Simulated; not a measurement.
Entries from a set of simulations; values are calculated unless marked as measured.

**Lattice dynamics of Li(100) slab, 3 layers**

The cell holds 3 atoms: 3 Li. Cell: a = 2.975 Å, b = 2.975 Å, c = 32.436 Å, α = 90.0°, β = 90.0°, γ = 90.0°. Vacuum lies along c.

- method: DFT PBE, scalar-relativistic, plane waves, PAW
- program: unnamed code
- settings of one run: cutoff 420 eV, 12×12×1 k-mesh, 4×4×1 q-mesh, Methfessel-Paxton occupations, smearing width 0.15 eV
- cost: 2 runs, 59 s in all on 8 threads of Intel Xeon Platinum 8488C (Sapphire Rapids), shared host (the runs of this entry)
- notes: Values taken over the cell’s volume include its vacuum. The program’s warnings: eigensolver not converged, symmetry narrowed by fft grid and vibrations at or below zero. With no gap, or one that is small against the smearing, the frequencies hang on the k mesh and the smearing, most of all near Kohn anomalies. In a sheet or slab the interpolated bending branch near Γ is rough, since the rotational sum rule isn’t imposed. A phonon run warned that its eigensolver left some bands unconverged in a pass. The starting cell was built on a prototype and not taken from a measurement. These are harmonic frequencies at zero temperature: anharmonic shifts, linewidths and thermal expansion are left out.
- space group (within 0.01 Å): P4/mmm
- area per atom: 2.95 Å²
- electronic character: no gap on this mesh
- highest optical mode at the zone centre (no LO-TO term): 303 cm⁻¹
- lowest optical zone-centre mode: 100 cm⁻¹
- lowest mode on the q mesh (acoustic modes at Γ apart): -28.8 cm⁻¹
- highest frequency on the path or at a solved wavevector: 349 cm⁻¹
- imaginary modes on the 4×4×1 q mesh: yes

Modes are clearly imaginary (beyond 10i cm⁻¹) at 1 of the 6 irreducible wavevectors, most at q = (0, 0.25, 0) (28.8i cm⁻¹), so this structure is not a minimum of the energy. The optical modes at Γ span 100 to 303 cm⁻¹.

[Hosts, paths, dates, database ids (printed as entryN), source tags and the programs' standing remarks are cut or masked in the printed files.]
